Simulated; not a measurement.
**Au(100) / 5.25 Å vacuum / Au(100): current against voltage**

Aim: the current through Au(100) / 5.25 Å vacuum / Au(100) against voltage, with the density solved under bias.

Method: plane-wave DFT, PBE, PAW files; density and current solved under bias between two reservoirs (Landauer), atoms on ideal sites.

## Step 1: The structure

The cell holds 24 atoms: 24 Au. Its edges and angles: a = 2.884 Å, b = 2.884 Å, c = 64.111 Å, α = 90.0°, β = 90.0°, γ = 90.0°. It derives from Au. Regions: left lead, 12 atoms (12 Au); right lead, 12 atoms (12 Au). Vacuum lies along c.

## Step 2: The bias sweep

The density is solved on a 7×7 mesh with one point along the slab's normal, since vacuum closes the cell; the transmission takes a finer 14×14 mesh, because tunnelling weighs small parts of the zone. The current is taken at 300 K, and the energy step of 0.036 eV resolves that Fermi function; the density is filled with the wider smearing of 0.1 eV, which the coarser mesh needs. The outer part of each lead acts as a reservoir.

Input file input.yaml:

```yaml
crystal:
  lattice:
    - [2.8837582304, 0.0, 0.0]
    - [0.0, 2.8837582304, 0.0]
    - [0.0, 0.0, 64.11075]
  atoms:
    - { symbol: Au, position: [0.0, 0.0, 0.1091860569] }
    - { symbol: Au, position: [0.5, 0.5, 0.1409923453] }
    - { symbol: Au, position: [0.0, 0.0, 0.1727986336] }
    - { symbol: Au, position: [0.5, 0.5, 0.204604922] }
    - { symbol: Au, position: [0.0, 0.0, 0.2364112103] }
    - { symbol: Au, position: [0.5, 0.5, 0.2682174986] }
    - { symbol: Au, position: [0.0, 0.0, 0.300023787] }
    - { symbol: Au, position: [0.5, 0.5, 0.3318300753] }
    - { symbol: Au, position: [0.0, 0.0, 0.3636363636] }
    - { symbol: Au, position: [0.5, 0.5, 0.395442652] }
    - { symbol: Au, position: [0.0, 0.0, 0.4272489403] }
    - { symbol: Au, position: [0.5, 0.5, 0.4590552286] }
    - { symbol: Au, position: [0.5, 0.5, 0.5409447714] }
    - { symbol: Au, position: [0.0, 0.0, 0.5727510597] }
    - { symbol: Au, position: [0.5, 0.5, 0.604557348] }
    - { symbol: Au, position: [0.0, 0.0, 0.6363636364] }
    - { symbol: Au, position: [0.5, 0.5, 0.6681699247] }
    - { symbol: Au, position: [0.0, 0.0, 0.699976213] }
    - { symbol: Au, position: [0.5, 0.5, 0.7317825014] }
    - { symbol: Au, position: [0.0, 0.0, 0.7635887897] }
    - { symbol: Au, position: [0.5, 0.5, 0.795395078] }
    - { symbol: Au, position: [0.0, 0.0, 0.8272013664] }
    - { symbol: Au, position: [0.5, 0.5, 0.8590076547] }
    - { symbol: Au, position: [0.0, 0.0, 0.8908139431] }
kpoints:
  mp_grid: { grid: [7, 7, 1] }
hamiltonian:
  xc: pbe
scf:
  occupations: { method: fermi_dirac, width: 0.1 }
  max_iter: 80
output:
  current_voltage:
    leads: [[5, 7], [17, 19]]
    bias: [0.3, 0.6, 1.0, 1.5, 2.0]
    kmesh: [14, 14]
    de: 0.036
    electrode_ends: [11, 12]
  write_potential: true
  write_density: true
  volumetric_format: npy
  elf: true
```

On the command line:

```sh
$ dft run input.yaml --threads 4 --pin off --max-ram 15360MiB --backend cpu --events-out ev --progress --plain --runs-dir out
```

Numbers of over 12 decimals in the logs are rounded to 6 here.

Output:

```text
Engine: dft, aarch64-unknown-linux-gnu
Pseudopotentials: kind: paw
Pseudopotential: Au, paw, valence charge 19, recommended cutoff 420 eV (normal), Au.paw
Functional definition: PBE
  parameter kappa = 0.804
  parameter beta = 0.066725
  exchange = pbe_x(kappa = kappa, mu = beta*pi^2/3)
  correlation = pbe_c(beta = beta)
Crystal: 24 atoms, lattice volume = 533.149 Å³
Basis set: ecut = 420 eV, 10355 PW (Γ)
Bands: 274, of which v1, the nominal top of the filled ones, is band 228 counted from 1 (227 counted from 0)
Symmetry: 16 space group operations
Space group: P4/mmm (ITA 123), of the structure as read, at distance tolerance 8.1e-5 Å
k-points: 10 of 49
Non-local potential: Au, projectors of the file, l = 0: 3, l = 1: 2, l = 2: 2, l = 3: 1
PAW form: soft (Blöchl's): semilocal exchange-correlation on the pseudo side does not see the compensation charge
PAW one-centre angular grid: Au, 590 points (default); XC on 64 Gauss nodes
Initial density: superposition of atomic densities (neutral atoms: chi_scale 0, normalization atom), corrected by the library's trained network
Initial wavefunctions: pseudopotential atomic-orbital guess
Functional: x = pbe(κ = 0.804, μ = 0.219515), c = pbe(β = 0.066725)
SCF iter   1: F=—  HF=-315582.137628 eV  |F-HF|=—  |Δ(HF+E_count)|=         —  Δρ=4.75e-3  dr2=8.05e0  ethr=1.77e-3  ⟨swp⟩=5.8  Hψ=10030  notcnv=0  defer=190
preconditioner: auto → LDOS  [metal: Δε(μ)=0.094 eV  Ē_g=9.975 eV  σ=0.100 eV  W_gap=0.22  n_scr=178 (ndim 8)  ℏωp=26.1 eV  f_vac=0.214  D(μ)=6.33/eV (n_scr^D=28)  β→1.0]
SCF iter   2: F=—  HF=-315581.951882 eV  |F-HF|=—  |Δ(HF+E_count)|=   1.86e-1  Δρ=1.80e-3  dr2=6.78e-2  ethr=1.76e-3  ⟨swp⟩=1.6  Hψ=3192  notcnv=0  defer=220
SCF iter   3: F=—  HF=-315581.945944 eV  |F-HF|=—  |Δ(HF+E_count)|=   5.94e-3  Δρ=9.63e-4  dr2=1.62e-2  ethr=1.49e-5  ⟨swp⟩=2.4  Hψ=4086  notcnv=0  defer=244
SCF iter   4: F=—  HF=-315581.943554 eV  |F-HF|=—  |Δ(HF+E_count)|=   2.39e-3  Δρ=2.98e-4  dr2=9.87e-4  ethr=3.55e-6  ⟨swp⟩=2.2  Hψ=3790  notcnv=0  defer=244
SCF iter   5: F=—  HF=-315581.943338 eV  |F-HF|=—  |Δ(HF+E_count)|=   2.16e-4  Δρ=5.01e-5  dr2=3.46e-5  ethr=2.16e-7  ⟨swp⟩=3.0  Hψ=4682  notcnv=0  defer=244
SCF iter   6: F=—  HF=-315581.943233 eV  |F-HF|=—  |Δ(HF+E_count)|=   1.05e-4  Δρ=1.64e-5  dr2=2.67e-6  ethr=7.58e-9  ⟨swp⟩=2.2  Hψ=4562  notcnv=0  defer=244
SCF iter   7: F=—  HF=-315581.943233 eV  |F-HF|=—  |Δ(HF+E_count)|=   2.83e-7  Δρ=6.03e-6  dr2=2.80e-7  ethr=5.85e-10  ⟨swp⟩=3.0  Hψ=4346  notcnv=0  defer=243
SCF iter   8: F=-315581.943233 eV  HF=-315581.943233 eV  |F-HF|=5.88e-9  |Δ(HF+E_count)|=   4.40e-8  Δρ=1.50e-6  dr2=2.00e-8  ethr=2.19e-11  ⟨swp⟩=13.5  Hψ=11944  notcnv=0
SCF 1 converged in 8 iterations: F = -315581.943233 eV  dr2 = 2.00e-8
  greatest PAW one-centre occupation: 1.000 electrons in one spin orbital (limit 2), on the Au atom at site 21 (counted from 0), in its partial waves of l = 0
bias +0 V, iteration  1: dr2 1.48e-1 eV, mean Fermi level 14.5886 eV
bias +0 V, iteration  2: dr2 6.69e-3 eV, mean Fermi level 14.5865 eV
bias +0 V, iteration  3: dr2 9.85e-4 eV, mean Fermi level 14.5876 eV
bias +0 V, iteration  4: dr2 7.37e-5 eV, mean Fermi level 14.5879 eV
bias +0 V, iteration  5: dr2 6.56e-6 eV, mean Fermi level 14.5878 eV
bias +0 V, iteration  6: dr2 3.12e-7 eV, mean Fermi level 14.5878 eV
bias +0 V, iteration  7: dr2 2.40e-8 eV, mean Fermi level 14.5878 eV
bias +0.3 V, iteration  1: dr2 1.51e1 eV, mean Fermi level 14.5935 eV
bias +0.3 V, iteration  2: dr2 3.07e0 eV, mean Fermi level 14.5884 eV
bias +0.3 V, iteration  3: dr2 9.64e-4 eV, mean Fermi level 14.5886 eV
bias +0.3 V, iteration  4: dr2 2.89e-4 eV, mean Fermi level 14.5880 eV
bias +0.3 V, iteration  5: dr2 1.09e-5 eV, mean Fermi level 14.5880 eV
bias +0.3 V, iteration  6: dr2 6.46e-7 eV, mean Fermi level 14.5880 eV
bias +0.3 V, iteration  7: dr2 1.44e-8 eV, mean Fermi level 14.5880 eV
bias +0.6 V, iteration  1: dr2 2.21e-5 eV, mean Fermi level 14.5882 eV
bias +0.6 V, iteration  2: dr2 1.27e-6 eV, mean Fermi level 14.5879 eV
bias +0.6 V, iteration  3: dr2 3.95e-7 eV, mean Fermi level 14.5880 eV
bias +0.6 V, iteration  4: dr2 7.35e-9 eV, mean Fermi level 14.5880 eV
bias +1 V, iteration  1: dr2 9.65e-4 eV, mean Fermi level 14.5879 eV
bias +1 V, iteration  2: dr2 2.18e-4 eV, mean Fermi level 14.5876 eV
bias +1 V, iteration  3: dr2 9.39e-7 eV, mean Fermi level 14.5873 eV
bias +1 V, iteration  4: dr2 2.71e-7 eV, mean Fermi level 14.5873 eV
bias +1 V, iteration  5: dr2 1.62e-8 eV, mean Fermi level 14.5873 eV
bias +1.5 V, iteration  1: dr2 5.95e-3 eV, mean Fermi level 14.5857 eV
bias +1.5 V, iteration  2: dr2 3.83e-4 eV, mean Fermi level 14.5849 eV
bias +1.5 V, iteration  3: dr2 1.90e-5 eV, mean Fermi level 14.5848 eV
bias +1.5 V, iteration  4: dr2 1.47e-5 eV, mean Fermi level 14.5849 eV
bias +1.5 V, iteration  5: dr2 7.26e-7 eV, mean Fermi level 14.5848 eV
bias +1.5 V, iteration  6: dr2 9.00e-8 eV, mean Fermi level 14.5848 eV
bias +2 V, iteration  1: dr2 6.35e-4 eV, mean Fermi level 14.5846 eV
bias +2 V, iteration  2: dr2 1.70e-4 eV, mean Fermi level 14.5844 eV
bias +2 V, iteration  3: dr2 1.51e-5 eV, mean Fermi level 14.5845 eV
bias +2 V, iteration  4: dr2 7.56e-7 eV, mean Fermi level 14.5844 eV
bias +2 V, iteration  5: dr2 1.40e-7 eV, mean Fermi level 14.5844 eV
bias +2 V, iteration  6: dr2 3.67e-8 eV, mean Fermi level 14.5844 eV
transmission: 126 of 1260 steps passed
transmission: 257 of 1260 steps passed
[...]
transmission: 1404 of 1404 steps passed
WARN: The output density's exchange-correlation potential varies sharply where the density is thin. Do not read a vacuum level from v_tot or v_xc, or from such a field of the output density. On a cell that repeats whose density bears no net charge and no dipole along the vacuum's axis use v_es (v_loc + v_h of the components); under efield.dipole_correction with no amplitude use v_es + v_field, which holds any externa [...]
SCF converged after 8 iterations
Free energy (F): -315581.943233 eV
Harris-Foulkes:  -315581.943233 eV  (|F-HF|=5.88e-9)
Internal energy: -315581.739965 eV  (E = F + TS)
E sigma→0 (E₀):  -315581.841599 eV
Entropy (-TS):   -0.203268 eV (-8.469 meV/atom)
Fermi energy:    14.570872 eV
--- Per-component energies (eV) ---
  E_band       = -7662.814307
  E_kinetic    = 14522.677440
  E_local      = -721977.247963  (includes V_loc(G=0)·N_el)
  E_nonlocal   = 1783.316637
  E_hartree    = 356647.374252
  E_xc         = -5473.160113
  E_vxc        = -6606.785170  (∫ρ·V_xc dr)
  E_paw        = -232962.976195  (= ΣΔE_a)
  E_vpaw       = -8679.559237  (= ΣTr[D̂ρ^β])
  E_aug_tail   = 0.035595  (compensation charges beyond the density's cutoff)
  E_ewald      = 271878.240383
  E_smearing   = -0.203268  (= −TS)
  E_closure    = -0.000000  (closes the sum)
  Σ components = -315581.943233   (vs F -315581.943233, Δ=0.00e0)
--- Band table (eV; the first three rows and the last of 10) ---
  k-point 0: bands = [... 224 lower, 12.8273, 12.8273, 12.8806, 12.8806, 12.8810, 12.8810, 12.9511, 12.9511, ... 42 higher]
  k-point 1: bands = [... 224 lower, 12.7737, 12.7738, 12.8131, 12.8634, 12.9172, 12.9173, 12.9205, 12.9207, ... 42 higher]
  k-point 2: bands = [... 224 lower, 12.8119, 12.8121, 12.8188, 12.8190, 13.0924, 13.1285, 13.9929, 14.0416, ... 42 higher]
  k-point 9: bands = [... 224 lower, 16.7079, 16.7088, 17.2562, 17.2668, 17.2792, 17.2824, 17.8119, 17.8238, ... 42 higher]
--- Current–voltage curve ---
  leads      : [5, 7] from 7.00 to 29.43 and [17, 19] from 34.68 to 57.11 Å, reservoirs outside 21.27 and 42.84
  electrodes : end at 29.43 and 34.68 Å
  density    : 295 bands, filled at a thermal energy of 1.000e-1 eV; current at 300 K
  bias (V)   current (A)   every other point   every other energy   edges, levels   drop (V)   electrons moved   misfit (meV)   iterations
        +0      0.0000e0            0.0000e0             0.0000e0        0.0000e0     +0.000            0.00e0          191.4   7
      +0.3     4.6444e-7           4.6759e-7            4.6457e-7      8.9161e-13     +0.294           5.04e-3          192.7   7
      +0.6     9.3610e-7           9.3987e-7            9.3620e-7      2.3846e-12     +0.588           1.01e-2          194.0   4
        +1     1.5792e-6           1.5439e-6            1.5792e-6      4.3383e-12     +0.977           1.66e-2          197.2   5
      +1.5     2.3844e-6           2.2195e-6            2.3842e-6      2.8597e-11     +1.462           2.40e-2          207.9   6
        +2     3.2043e-6           3.0688e-6            3.2058e-6      2.1581e-10     +1.950           3.22e-2          214.1   6
  At 0 V the conductance is 1.5459e-6 S, 1.8590e13 S/m².
```

The job ended after 16 min (4 threads of Arm Neoverse V1, shared host; peak memory 4.7 GiB).

In the SCF lines HF is the Harris–Foulkes energy and dr2 the Hartree energy of the density residual, in eV; the loop may stop once dr2 is under the threshold and the program's other checks hold. Hψ counts applications of the Hamiltonian.

This step gave:

```yaml
free_energy: -315581.9432 eV
energy_at_zero_smearing: -315581.8416 eV
fermi_energy: 14.57 eV
conductance_at_0_v: 1.86e13 S/m²
conductance_at_0_v_per_cell: 0.01995 G₀
current_at_0p3_v: 4.64e-7 A
voltage_drop_at_0p3_v: 0.2940 V
current_at_0p6_v: 9.36e-7 A
voltage_drop_at_0p6_v: 0.5876 V
current_at_1_v: 1.58e-6 A
voltage_drop_at_1_v: 0.9771 V
current_at_1p5_v: 2.38e-6 A
voltage_drop_at_1p5_v: 1.462 V
current_at_2_v: 3.20e-6 A
voltage_drop_at_2_v: 1.950 V
cell_area: 8.316 Å²
```

Cell area 8.316 Å². The current through one cell, I by bias:

| bias (V) | current through one cell, I (μA) |
| --- | --- |
| 0.000 | 0 |
| 0.300 | 0.464 |
| 0.600 | 0.936 |
| 1.000 | 1.58 |
| 1.500 | 2.38 |
| 2.000 | 3.20 |

Curves for up to five of the biases; the window between the two Fermi levels is ±V/2. The transmission per spin, zone mean by energy, zero at the mean Fermi level; read off at these points:

| energy (eV) | 0 V | 0.3 V | 0.6 V | 1.5 V | 2 V |
| --- | --- | --- | --- | --- | --- |
| -1.2 | - | - | - | - | 0.0172 |
| -1.1 | - | - | - | - | 0.0171 |
| -1.0 | - | - | - | 0.0145 | 0.0218 |
| -0.9 | - | - | - | 0.0147 | 0.0161 |
| -0.8 | - | - | - | 0.0147 | 0.0150 |
| -0.7 | - | - | - | 0.0145 | 0.0161 |
| -0.6 | - | - | - | 0.0153 | 0.0166 |
| -0.5 | - | - | 0.0151 | 0.0158 | 0.0168 |
| -0.4 | - | 0.0159 | 0.0160 | 0.0161 | 0.0172 |
| -0.3 | - | 0.0168 | 0.0168 | 0.0168 | 0.0175 |
| -0.2 | 0.0177 | 0.0176 | 0.0178 | 0.0178 | 0.0184 |
| -0.1 | 0.0188 | 0.0188 | 0.0185 | 0.0188 | 0.0190 |
| 0.0 | 0.0199 | 0.0200 | 0.0199 | 0.0199 | 0.0195 |
| 0.1 | 0.0212 | 0.0208 | 0.0212 | 0.0211 | 0.0206 |
| 0.2 | 0.0227 | 0.0226 | 0.0227 | 0.0219 | 0.0217 |
| 0.3 | - | 0.0242 | 0.0243 | 0.0232 | 0.0230 |
| 0.4 | - | 0.0257 | 0.0260 | 0.0244 | 0.0242 |
| 0.5 | - | - | 0.0279 | 0.0262 | 0.0230 |
| 0.6 | - | - | - | 0.0279 | 0.0243 |
| 0.7 | - | - | - | 0.0276 | 0.0262 |
| 0.8 | - | - | - | 0.0279 | 0.0277 |
| 0.9 | - | - | - | 0.0301 | 0.0254 |
| 1.0 | - | - | - | 0.0324 | 0.0274 |
| 1.1 | - | - | - | - | 0.0295 |
| 1.2 | - | - | - | - | 0.0320 |

The open channels of the leads at 0 V, zone mean by energy, zero at the Fermi level:

| energy (eV) | channels left | channels right |
| --- | --- | --- |
| -0.288 | 0.883 | 0.883 |
| -0.252 | 0.862 | 0.862 |
| -0.216 | 0.862 | 0.862 |
| -0.180 | 0.883 | 0.883 |
| -0.144 | 0.903 | 0.903 |
| -0.108 | 0.903 | 0.903 |
| -0.072 | 0.903 | 0.903 |
| -0.036 | 0.903 | 0.903 |
| 0.000 | 0.944 | 0.944 |
| 0.036 | 0.944 | 0.944 |
| 0.072 | 0.944 | 0.944 |
| 0.108 | 0.944 | 0.944 |
| 0.144 | 0.944 | 0.944 |
| 0.180 | 0.944 | 0.944 |
| 0.216 | 0.964 | 0.964 |
| 0.252 | 0.985 | 0.985 |
| 0.288 | 0.985 | 0.985 |

Hartree potential energy less that at 0 V, planar mean against z:

| z (Å) | 0.3 V (eV) | 0.6 V (eV) | 1 V (eV) | 1.5 V (eV) | 2 V (eV) |
| --- | --- | --- | --- | --- | --- |
| 0 | -0.00224 | -0.00391 | -0.00595 | -0.0116 | -0.0139 |
| 5 | 0.132 | 0.265 | 0.440 | 0.659 | 0.880 |
| 10 | 0.150 | 0.300 | 0.498 | 0.745 | 0.994 |
| 15 | 0.149 | 0.298 | 0.495 | 0.740 | 0.987 |
| 20 | 0.147 | 0.294 | 0.489 | 0.730 | 0.975 |
| 25 | 0.148 | 0.295 | 0.490 | 0.732 | 0.974 |
| 30 | 0.145 | 0.289 | 0.481 | 0.717 | 0.954 |
| 35 | -0.144 | -0.287 | -0.476 | -0.703 | -0.939 |
| 40 | -0.147 | -0.294 | -0.488 | -0.726 | -0.970 |
| 45 | -0.147 | -0.293 | -0.489 | -0.736 | -0.981 |
| 50 | -0.149 | -0.298 | -0.499 | -0.751 | -1.00 |
| 55 | -0.148 | -0.297 | -0.497 | -0.748 | -0.996 |
| 60 | -0.114 | -0.227 | -0.377 | -0.567 | -0.757 |

ELF in the ca plane at fractional y = 0.000, with atoms of Au within 0.2 Å of it. It is the smooth field of the valence electrons, not physical close to the nuclei.

Ten even steps from '0' (0.00) to '9' (0.73), each cell a mean:
```
32112368986321123578874211135788753210000000
22222346765322222467653222223567643210000000
22222234443222222334432222222344432100000000
22222222222222222222222222222223322100000000
22222223332222222233332222222333332100000000
22222235654222222356543222223455533110000000
32112357876321123578764211124678753210000000
32112368987421123689974211135799764210000000
```
Columns run along c (16.0 Å, from fractional 0.72 to 0.97 of the cell), rows up along a (2.9 Å). Atoms in or near the plane, at fractional coordinates: Au at (0.76, 0.00), Au at (0.83, 0.00), Au at (0.89, 0.00).

Valence density in the ca plane at fractional y = 0.000, with atoms of Au within 0.2 Å of it. It is the smooth field of the valence electrons, not physical close to the nuclei.

Ten even steps from '0' (0 e/Å³) to '9' (13 e/Å³), each cell a mean:
```
00000015862000000147730000000377400000000000
00000002320000000013310000000133100000000000
00000000000000000000000000000000000000000000
00000000000000000000000000000000000000000000
00000000000000000000000000000000000000000000
00000001110000000001100000000011000000000000
00000014641000000035520000000255300000000000
00000026972000000159830000001499510000000000
```
Columns run along c (16.0 Å, from fractional 0.72 to 0.97 of the cell), rows up along a (2.9 Å). Atoms in or near the plane, at fractional coordinates: Au at (0.76, 0.00), Au at (0.83, 0.00), Au at (0.89, 0.00).

Electrostatic potential energy in the ca plane at fractional y = 0.000, with atoms of Au within 0.2 Å of it. With pseudopotentials it is smooth inside the atoms' cores, unlike the true potential.

Ten even steps from '0' (-35 eV) to '9' (20 eV), each cell a mean:
```
89999830002799998400017999996100069999999999
89999862125899999731148999998411489999999999
99999987678999999876789999999866899999999999
99999999889999999998899999999988999999999999
99999998889999999988889999999888899999999999
99999975347899999853468999998644689999999999
89999840003899998510027999997200169999999999
89999820001799998400006999995000058999999999
```
Columns run along c (16.0 Å, from fractional 0.72 to 0.97 of the cell; values clipped at the 3rd and 97th percentile), rows up along a (2.9 Å). Atoms in or near the plane, at fractional coordinates: Au at (0.76, 0.00), Au at (0.83, 0.00), Au at (0.89, 0.00).

The biased cycles converged, and the potential of a lead differs from one period to the next by at most 214 meV, more than the few hundredths of an eV wanted.

By hand: at 2 V the transmission averages 0.0206 per spin between −V/2 and V/2, so I ≈ G0 T V = 7.748×10⁻⁵ S × 0.0206 × 2 V = 3.2e-6 A, against 3.2e-6 A from the program's sum.

## Step 3: Slope of the curve

This step: plane-wave DFT, PBE, PAW files; density and current solved under bias between two reservoirs (Landauer), differences of the sweep.

dI/dV by differences against bias:

| bias (V) | dI/dV by differences (G0 a cell) |
| --- | --- |
| 0.150 | 0.0200 |
| 0.450 | 0.0203 |
| 0.800 | 0.0208 |
| 1.250 | 0.0208 |
| 1.750 | 0.0212 |

[end of part 1 of 2]

[Logs are printed without paths, hosts, clocks, repeated set-up lines and the standing remarks that a program may print on its own settings, such as how far it seeks lower states.]

[Hosts, paths, dates, database ids (printed as entryN), source tags and the programs' standing remarks are cut or masked in the printed files.]
